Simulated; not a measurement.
# Bands, cutoff and cost in G0W0 for WS2 (2H monolayer)

How do accuracy and time trade against each other in G0W0 on WS2 (2H monolayer)?

Program: an electronic-structure code. Level of theory: G0W0 on PBE, plane waves, PAW. Results are calculated unless marked as measured.

## (1) The structure

The cell holds 3 atoms: 1 W and 2 S. Cell: a = 3.159 Å, b = 3.159 Å, c = 29.500 Å, α = 90.0°, β = 90.0°, γ = 120.0°. Vacuum lies along c.

The structure was relaxed with PBE-D3(BJ). The runs that relaxed it are not among those shown. Spin-orbit coupling is left out unless a step names it. The default PAW set here is soft_2. Its files were made with PBE. The Coulomb interaction is cut off across the vacuum.

## (2) 204 empty bands, screening to 50 eV

Now the one-shot GW correction: screening in the RPA, then the self-energy of the levels asked for.

Contents of input.yaml:

```yaml
crystal:
  lattice:
    - [3.1593966215, 0.0, 0.0]
    - [-1.5796983107, 2.7361177348, 0.0]
    - [0.0, 0.0, 29.5]
  atoms:
    - { symbol: W, position: [0.3333333333, 0.6666666667, 0.5] }
    - { symbol: S, position: [0.6666666667, 0.3333333333, 0.5534272555] }
    - { symbol: S, position: [0.6666666667, 0.3333333333, 0.4465727445] }
  periodic: [true, true, false]
kpoints:
  mp_grid: { grid: [9, 9, 1] }
hamiltonian:
  xc: pbe
scf:
  occupations: { method: fixed }
gw:
  n_empty_bands: 204
  ecut_chi: 50
  qp_bands: [v2, c2]
  qp_kpoints: band_edges
  screening: { model: contour_deformation }
```

Run with:

```sh
$ dft run input.yaml --threads 3 --pin off --max-ram 92160MiB --backend cuda --events-out ev --progress --plain --runs-dir out --devices 1 --max-vram 13GiB  # rebuilt from the run's record
```

Numbers of over 12 decimals in the logs are rounded to 6 here.

The log of the run:

```text
GPUs: using 1 of 1 available (devices: 1).
Engine: dft, x86_64-unknown-linux-gnu
Pseudopotentials: kind: paw
Pseudopotential: W, paw, valence charge 14, recommended cutoff 420 eV (normal), W.paw
Pseudopotential: S, paw, valence charge 6, recommended cutoff 420 eV (normal), S.paw
Functional definition: PBE
  parameter kappa = 0.804
  parameter beta = 0.066725
  exchange = pbe_x(kappa = kappa, mu = beta*pi^2/3)
  correlation = pbe_c(beta = beta)
device memory: the entry about to start is reckoned to put 1.1 GiB on a device that reports 46.1 GiB free (of which the cap on the GPU budget leaves the run 13.0 GiB)
GPU FFT provider: cuFFT
GPU libraries: cuBLAS 13.8.2, cuFFT 12.4.0, cuSOLVER 12.3.4
Crystal: 3 atoms, lattice volume = 255.012 Å³
Basis set: ecut = 420 eV, 4935 PW (Γ)
Bands: 17, of which v1, the nominal top of the filled ones, is band 13 counted from 1 (12 counted from 0)
Symmetry: 12 space group operations
Space group: P-6m2 (ITA 187), of the structure as read, at distance tolerance 6.3e-5 Å
k-points: 12 of 81 (time reversal used)
Non-local potential: W, projectors of the file, l = 0: 3, l = 1: 2, l = 2: 2, l = 3: 1
Non-local potential: S, projectors of the file, l = 0: 2, l = 1: 2, l = 2: 2
PAW form: soft (Blöchl's): semilocal exchange-correlation on the pseudo side does not see the compensation charge
PAW one-centre angular grid: W, 590 points (default); XC on 64 Gauss nodes
PAW one-centre angular grid: S, 110 points (default); XC on 64 Gauss nodes
Initial density: superposition of atomic densities (neutral atoms: chi_scale 0, normalization atom), corrected by the library's trained network
Initial wavefunctions: pseudopotential atomic-orbital guess
GPU buffer pool allocated for 115200 grid points (all kernels)
GPU transforms: local potential and band sums: pruned to the plane-wave sphere, on 24×24×200
Functional: x = pbe(κ = 0.804, μ = 0.219515), c = pbe(β = 0.066725)
SCF iter   1: F=—  HF=-12191.422140 eV  |F-HF|=—  |Δ(HF+E_count)|=         —  Δρ=2.70e-3  dr2=2.39e-2  ethr=1.77e-3  ⟨swp⟩=7.6  Hψ=1415  notcnv=0  defer=20
preconditioner: auto → none  [insulator: Δε(μ)=1.923 eV  Ē_g=8.746 eV  n_scr=16 (ndim 8)  ℏωp=9.9 eV  f_vac=0.761  ε∞_Penn≈2.3]
SCF iter   2: F=—  HF=-12191.437222 eV  |F-HF|=—  |Δ(HF+E_count)|=   1.51e-2  Δρ=2.97e-3  dr2=7.42e-2  ethr=9.19e-5  ⟨swp⟩=5.1  Hψ=679  notcnv=0  defer=24
SCF iter   3: F=—  HF=-12191.426738 eV  |F-HF|=—  |Δ(HF+E_count)|=   1.05e-2  Δρ=9.97e-4  dr2=1.51e-3  ethr=9.19e-5  ⟨swp⟩=4.2  Hψ=394  notcnv=0  defer=24
SCF iter   4: F=—  HF=-12191.428634 eV  |F-HF|=—  |Δ(HF+E_count)|=   1.90e-3  Δρ=2.13e-4  dr2=8.32e-5  ethr=5.79e-6  ⟨swp⟩=3.9  Hψ=501  notcnv=0  defer=24
SCF iter   5: F=—  HF=-12191.428698 eV  |F-HF|=—  |Δ(HF+E_count)|=   6.45e-5  Δρ=4.59e-5  dr2=2.05e-6  ethr=3.20e-7  ⟨swp⟩=3.5  Hψ=479  notcnv=0  defer=23
SCF iter   6: F=—  HF=-12191.428702 eV  |F-HF|=—  |Δ(HF+E_count)|=   3.80e-6  Δρ=9.68e-6  dr2=2.91e-7  ethr=7.90e-9  ⟨swp⟩=3.8  Hψ=475  notcnv=0  defer=23
SCF iter   7: F=-12191.428702 eV  HF=-12191.428702 eV  |F-HF|=4.39e-8  |Δ(HF+E_count)|=   1.19e-7  Δρ=2.53e-6  dr2=9.84e-9  ethr=3.85e-10  ⟨swp⟩=12.6  Hψ=1310  notcnv=0
SCF 1 converged in 7 iterations: F = -12191.428702 eV  dr2 = 9.84e-9
  greatest PAW one-centre occupation: 1.000 electrons in one spin orbital (limit 2), on the W atom at site 0 (counted from 0), in its partial waves of l = 0
device memory: the entry about to start is reckoned to put 1.2 GiB (of the 1.3 GiB reckoned in all, the device holds 0.1 GiB already) on a device that reports 46.0 GiB free (of which the cap on the GPU budget leaves the run 12.9 GiB)
NSCF: frozen V_eff on 12 k-points, pencils in batches of 32, up to order 68
the band table was solved once the SCF had ended and its energy, with any forces and stress, was formed, with the checks that follow a solve (1891 applications of the Hamiltonian). They found nothing against the state; the energy, forces and stress were not computed again (output.eigenvalues in the input reference)
device memory: the entry about to start is reckoned to put 4.9 GiB on a device that reports 46.3 GiB free (of which the cap on the GPU budget leaves the run 13.0 GiB)
NSCF: frozen V_eff on 12 k-points
G₀W₀ screening: q 1/12
[... further progress lines ...]
device memory: the entry about to start is reckoned to put 0.6 GiB on a device that reports 46.7 GiB free (of which the cap on the GPU budget leaves the run 13.0 GiB)
NSCF: frozen V_eff on 1 k-points
SCF converged after 7 iterations
Free energy (F): -12191.428702 eV
Harris-Foulkes:  -12191.428702 eV  (|F-HF|=4.39e-8)
Internal energy: -12191.428702 eV  (E = F + TS)
E sigma→0 (E₀):  -12191.428702 eV
Fermi energy:    -5.686019 eV
--- Per-component energies (eV) ---
  E_band       = -622.075353
  E_kinetic    = 666.301958
  E_local      = -43585.492296  (includes V_loc(G=0)·N_el)
  E_nonlocal   = 57.290410
  E_hartree    = 21394.933312
  E_xc         = -462.121057
  E_vxc        = -414.959880  (∫ρ·V_xc dr)
  E_paw        = -9763.127831  (= ΣΔE_a)
  E_vpaw       = -135.091742  (= ΣTr[D̂ρ^β])
  E_aug_tail   = -0.000062  (compensation charges beyond the density's cutoff)
  E_ewald      = 19500.786864
  E_smearing   = -0.000000  (= −TS)
  E_closure    = 0.000000  (closes the sum)
  Σ components = -12191.428702   (vs F -12191.428702, Δ=0.00e0)
--- Band table (eV; the first three rows and the last of 12) ---
  k-point 0: bands = [... 9 lower, -7.8798, -7.2528, -7.2528, -5.8190, -2.7465, -2.7465, -2.6147, -2.6147]
  k-point 1: bands = [... 9 lower, -8.2985, -7.5646, -7.0592, -5.9188, -3.0753, -2.8810, -2.7885, -2.3827]
  k-point 2: bands = [... 9 lower, -8.1890, -7.7850, -7.2765, -6.4199, -3.4330, -3.0676, -2.6320, -1.6893]
  k-point 11: bands = [... 9 lower, -9.5815, -8.9740, -8.1154, -5.6860, -3.7660, -2.3937, -1.6154, -0.0475]
--- G₀W₀: contour deformation, 6 samples at zero and on the imaginary axis and 3 off it, 81 q-points, 204 empty bands' worth ---
  eigenvalues of the whole cell's RPA ε∞ on this k-mesh (on a slab, of 1 + 4πα/V) = 1.1677, 3.6364, 3.6364; static W/v taken at q = 0 is 0.489804
  gw.qp_kpoints: band_edges: 10 of 12 stored k-points solved, in 1 pass; an edge of the gap read off the rows below is read off those points alone
    valence top: of the k-points left out ik 8 came nearest to being solved in a further pass, in band 13 (counted from 1, as in the quasiparticle table): it holds the edge there only if its correction is more favourable than any solved in that band by at least 0.578 eV; those differ by 0.187 eV
    conduction bottom: of the k-points left out ik 7 came nearest to being solved in a further pass, in band 14 (counted from 1, as in the quasiparticle table): it holds the edge there only if its correction is more favourable than any solved in that band by at least 0.517 eV; those differ by 0.174 eV
    ik  band        ε_KS         Σx   Σc(E_QP)       V_xc       Z   E_QP_lin       E_QP  E_QP is
     0    12     -7.2528   -20.2192     1.8693   -18.3127  0.7411    -7.2900    -7.2899  root
     0    13     -5.8190   -18.1860     1.0320   -17.0641  0.7447    -5.9090    -5.9088  root
     0    14     -2.7465   -13.7007    -3.7134   -18.3453  0.7446    -1.7907    -1.8153  root
     0    15     -2.7465   -13.7007    -3.7134   -18.3453  0.7446    -1.7907    -1.8153  root
     1    12     -7.0592   -18.7610     2.2577   -16.2960  0.7415    -7.2675    -7.2665  root
     1    13     -5.9188   -18.5759     1.1053   -17.4003  0.7432    -5.9891    -5.9890  root
     1    14     -3.0753   -13.1603    -3.4319   -17.4099  0.7419    -2.2385    -2.2576  root
     1    15     -2.8810   -13.6284    -3.7682   -18.3057  0.7498    -1.9495    -1.9719  root
     2    12     -7.2765   -18.2564     2.5604   -15.4049  0.7350    -7.5698    -7.5676  root
     2    13     -6.4199   -18.9838     1.3440   -17.5765  0.7379    -6.4832    -6.4831  root
     2    14     -3.4330   -12.8075    -3.3974   -16.9619  0.7487    -2.6609    -2.6759  root
     2    15     -3.0676   -14.4493    -3.5317   -18.8548  0.7376    -2.1716    -2.1938  root
     3    12     -7.2344   -19.5415     2.2999   -17.1101  0.7367    -7.3662    -7.3657  root
     3    13     -6.9268   -18.5907     1.5753   -16.8977  0.7338    -7.0449    -7.0446  root
     3    14     -3.1052   -13.5883    -3.7008   -18.0861  0.7417    -2.2898    -2.3083  root
     3    15     -3.0689   -15.4064    -3.7949   -20.0936  0.7364    -2.1530    -2.1766  root
     4    12     -6.9342   -19.0721     2.2815   -16.6429  0.7413    -7.0823    -7.0818  root
     4    13     -6.7214   -18.1359     1.6506   -16.3011  0.7419    -6.9064    -6.9056  root
     4    14     -2.7971   -16.5340    -4.1518   -21.6067  0.7300    -1.8481    -1.8762  root
     4    15     -2.4870   -14.8065    -4.1753   -19.8211  0.7266    -1.6203    -1.6476  root
     5    12     -6.9409   -18.5899     2.4012   -15.9508  0.7415    -7.1801    -7.1788  root
     5    13     -6.2155   -19.0568     1.2611   -17.7433  0.7397    -6.2680    -6.2679  root
     5    14     -3.4643   -12.8970    -3.3136   -16.9820  0.7483    -2.6776    -2.6930  root
     5    15     -3.0082   -14.0150    -3.5646   -18.4370  0.7385    -2.1292    -2.1509  root
[...]
10    12     -7.8652   -19.4091     2.8716   -16.2791  0.7187    -8.1259    -8.1236  root
    10    13     -6.0684   -18.7943     0.9975   -17.7660  0.7448    -6.0992    -6.0992  root
    10    14     -3.2691   -15.7509    -3.4867   -20.0855  0.7413    -2.4019    -2.4212  root
    10    15     -2.1914   -12.5009    -4.1048   -17.4762  0.7421    -1.2968    -1.3209  root
    11    12     -8.1154   -19.8657     2.9808   -16.6445  0.7093    -8.3579    -8.3558  root
    11    13     -5.6860   -18.8265     0.6734   -18.1561  0.7480    -5.6830    -5.6830  root
    11    14     -3.7660   -15.8502    -3.2256   -19.9241  0.7492    -2.9012    -2.9176  root
    11    15     -2.3937   -12.1424    -4.0280   -17.0206  0.7458    -1.5219    -1.5434  root
```

It took 25 s on 1 × NVIDIA H100 80GB HBM3 (shared by 6 runs) with 3 threads of AMD EPYC 7R13 (Zen 3), shared host; peak memory 1.4 GiB; 41 s of CPU time.

This step gave:

```
bands summed                                 : 217
plane waves in the screening matrix          : 197
q-points in the mesh                         : 81
G0W0 gap on the mesh                         : 2.765 eV
k of the valence top                         : 0.3333, 0.3333, 0
k of the conduction bottom                   : 0.3333, 0.3333, 0
starting gap on the mesh                     : 1.920 eV
Z at the valence top                         : 0.7480
Z at the conduction bottom                   : 0.7492
least direct G0W0 gap on the computed points : 2.765 eV
```

The gap on the mesh goes from 1.92 eV to 2.77 eV, a correction of +0.85 eV. Between the two edge states, bare exchange in place of the xc potential would open the gap by 4.74 eV, and correlation takes back 3.90 eV.

## (3) 494 empty bands, screening to 90 eV

Another rung: the empty bands reach about as high as the screening cutoff, so the two stay in balance.

Changes to input.yaml since step 2:

```diff
@@ -16,5 +16,6 @@
   occupations: { method: fixed }
+  convergence: { dr2_threshold: 1.0e-10 }
 gw:
-  n_empty_bands: 204
-  ecut_chi: 50
+  n_empty_bands: 494
+  ecut_chi: 90.0
   qp_bands: [v2, c2]
```

The log of the run:

```text
GPUs: using 1 of 1 available (devices: 1).
[...]
GPU FFT provider: cuFFT
GPU libraries: cuBLAS 13.8.2, cuFFT 12.4.0, cuSOLVER 12.3.4
Crystal: 3 atoms, lattice volume = 255.012 Å³
Basis set: ecut = 420 eV, 4935 PW (Γ)
Bands: 17, of which v1, the nominal top of the filled ones, is band 13 counted from 1 (12 counted from 0)
[... 1 set-up line as in the run before ...]
[...]
k-points: 12 of 81 (time reversal used)
[...]
GPU buffer pool allocated for 115200 grid points (all kernels)
[...]
SCF iter   1: F=—  HF=-12191.422140 eV  |F-HF|=—  |Δ(HF+E_count)|=         —  Δρ=2.70e-3  dr2=2.39e-2  ethr=1.77e-3  ⟨swp⟩=7.6  Hψ=1415  notcnv=0  defer=20
[...]
SCF iter   9: F=-12191.428702 eV  HF=-12191.428702 eV  |F-HF|=6.55e-11  |Δ(HF+E_count)|=   2.53e-9  Δρ=8.53e-8  dr2=2.10e-11  ethr=1.00e-12  ⟨swp⟩=12.1  Hψ=1328  notcnv=0
SCF 1 converged in 9 iterations: F = -12191.428702 eV  dr2 = 2.10e-11
[...]
NSCF: frozen V_eff on 12 k-points, pencils in batches of 32, up to order 68
[...]
NSCF: frozen V_eff on 12 k-points
G₀W₀ screening: q 1/12
[... further progress lines ...]
[...]
SCF converged after 9 iterations
Free energy (F): -12191.428702 eV
[...]
Internal energy: -12191.428702 eV  (E = F + TS)
E sigma→0 (E₀):  -12191.428702 eV
Fermi energy:    -5.686206 eV
[...]
--- Band table (eV; the first three rows and the last of 12) ---
  k-point 0: bands = [... 9 lower, -7.8799, -7.2530, -7.2530, -5.8191, -2.7467, -2.7467, -2.6149, -2.6149]
  k-point 1: bands = [... 9 lower, -8.2987, -7.5647, -7.0594, -5.9189, -3.0755, -2.8811, -2.7886, -2.3829]
  k-point 2: bands = [... 9 lower, -8.1892, -7.7852, -7.2766, -6.4201, -3.4332, -3.0678, -2.6322, -1.6895]
  k-point 11: bands = [... 9 lower, -9.5817, -8.9742, -8.1155, -5.6862, -3.7661, -2.3939, -1.6156, -0.0476]
[...]
0    12     -7.2530   -20.2192     1.5559   -18.3127  0.7355    -7.6065    -7.6036  root
     0    13     -5.8191   -18.1860     0.7656   -17.0641  0.7391    -6.1780    -6.1754  root
     0    14     -2.7467   -13.7007    -4.0042   -18.3453  0.7389    -2.0957    -2.1063  root
     0    15     -2.7467   -13.7007    -4.0042   -18.3453  0.7389    -2.0957    -2.1063  root
     1    12     -7.0594   -18.7609     1.9681   -16.2960  0.7362    -7.5623    -7.5562  root
     1    13     -5.9189   -18.5759     0.8317   -17.4003  0.7376    -6.2652    -6.2628  root
     1    14     -3.0755   -13.1603    -3.7100   -17.4099  0.7359    -2.5283    -2.5359  root
     1    15     -2.8811   -13.6284    -4.0437   -18.3056  0.7445    -2.2377    -2.2477  root
[...]
11    12     -8.1155   -19.8657     2.7064   -16.6445  0.7053    -8.6404    -8.6303  root
    11    13     -5.6862   -18.8266     0.3879   -18.1561  0.7428    -5.9701    -5.9688  root
    11    14     -3.7661   -15.8502    -3.5292   -19.9242  0.7428    -3.2152    -3.2213  root
    11    15     -2.3939   -12.1424    -4.2605   -17.0206  0.7414    -1.7656    -1.7762  root
```

Wall time 53 s (1 × NVIDIA H100 80GB HBM3 (shared by 6 runs) with 3 threads); peak memory 2.3 GiB; 98 s of CPU time.

Numbers from this step:

* bands summed: 507
* plane waves in the screening matrix: 543
* q-points in the mesh: 81
* G0W0 gap on the mesh: 2.747 eV
* k of the valence top: 0.3333, 0.3333, 0
* k of the conduction bottom: 0.3333, 0.3333, 0
* starting gap on the mesh: 1.920 eV
* Z at the valence top: 0.7428
* Z at the conduction bottom: 0.7428
* least direct G0W0 gap on the computed points: 2.747 eV

Against the run with 9×9×1 mesh, 204 empty bands, screening to 50 eV, the gap moves by −0.018 eV.

## (4) Convergence and cost

Times are wall times on 1 × NVIDIA H100 80GB HBM3 (shared by 6 runs) with 3 threads of AMD EPYC 7R13 (Zen 3), shared host, good to a factor of about two.

| mesh | files | frequency | bands summed | cutoff (eV) | start (eV) | G0W0 (eV) | time | host memory (GiB) |
| --- | --- | --- | --- | --- | --- | --- | --- | --- |
| 9×9×1 | default PAW | contour deformation | 217 | 50 | 1.920 | 2.765 | 25 s | 1.4 |
| 9×9×1 | default PAW | contour deformation | 507 | 90 | 1.920 | 2.747 | 53 s | 2.3 |

How the two edges are built up, in eV (the quasiparticle level is the starting level plus Σx plus Σc less Vxc):

```
      run               edge  start      Σx     Σc     Vxc     Z     QP
217 bands        valence top  -5.69  -18.83   0.67  -18.16  0.75  -5.68
217 bands  conduction bottom  -3.77  -15.85  -3.23  -19.92  0.75  -2.92
507 bands        valence top  -5.69  -18.83   0.39  -18.16  0.74  -5.97
507 bands  conduction bottom  -3.77  -15.85  -3.53  -19.92  0.74  -3.22
```

## (5) Results

| Quantity | Value |
| --- | --- |
| 217 bands, 50 eV | 2.765 eV |
| 507 bands, 90 eV | 2.747 eV |
| estimated limit in bands and cutoff | 2.73 eV |
| mesh and start | 9×9×1, PBE |

What this shows: A line in one over the bands through the two rungs gives 2.73 eV, −0.01 eV from the top rung; with two points alone it is an unchecked estimate. The rungs stand 0.03 eV (217 bands) and 0.01 eV (507 bands) from it. From 217 to 507 bands the gap moves by −0.02 eV while the time grows 2.1-fold. Σc changes by −0.29 eV at the valence top and −0.30 eV at the conduction bottom, so the levels themselves move more than the gap between them. Gaps are over the mesh's points; an edge off the mesh would be missed. The mesh in the plane is coarse for a sheet; gap and any exciton binding can still move on denser ones. The many-body steps are scalar-relativistic: spin-orbit coupling is not in them.

[Paths, hosts, dates, memory and timing lines, banners, echoed tables and standing remarks are left out of the program output.]

[Logs are printed without paths, hosts, clocks, repeated set-up lines and the standing remarks that a program may print on its own settings, such as how far it seeks lower states.]

[Runs of the session that timed out or met a known fault of the program may be left out.]

[Cells called generated may have been cut or substituted from an entry of the Crystallography Open Database or the Materials Project.]

[Hosts, paths, dates, database ids (printed as entryN), source tags and the programs' standing remarks are cut or masked in the printed files.]
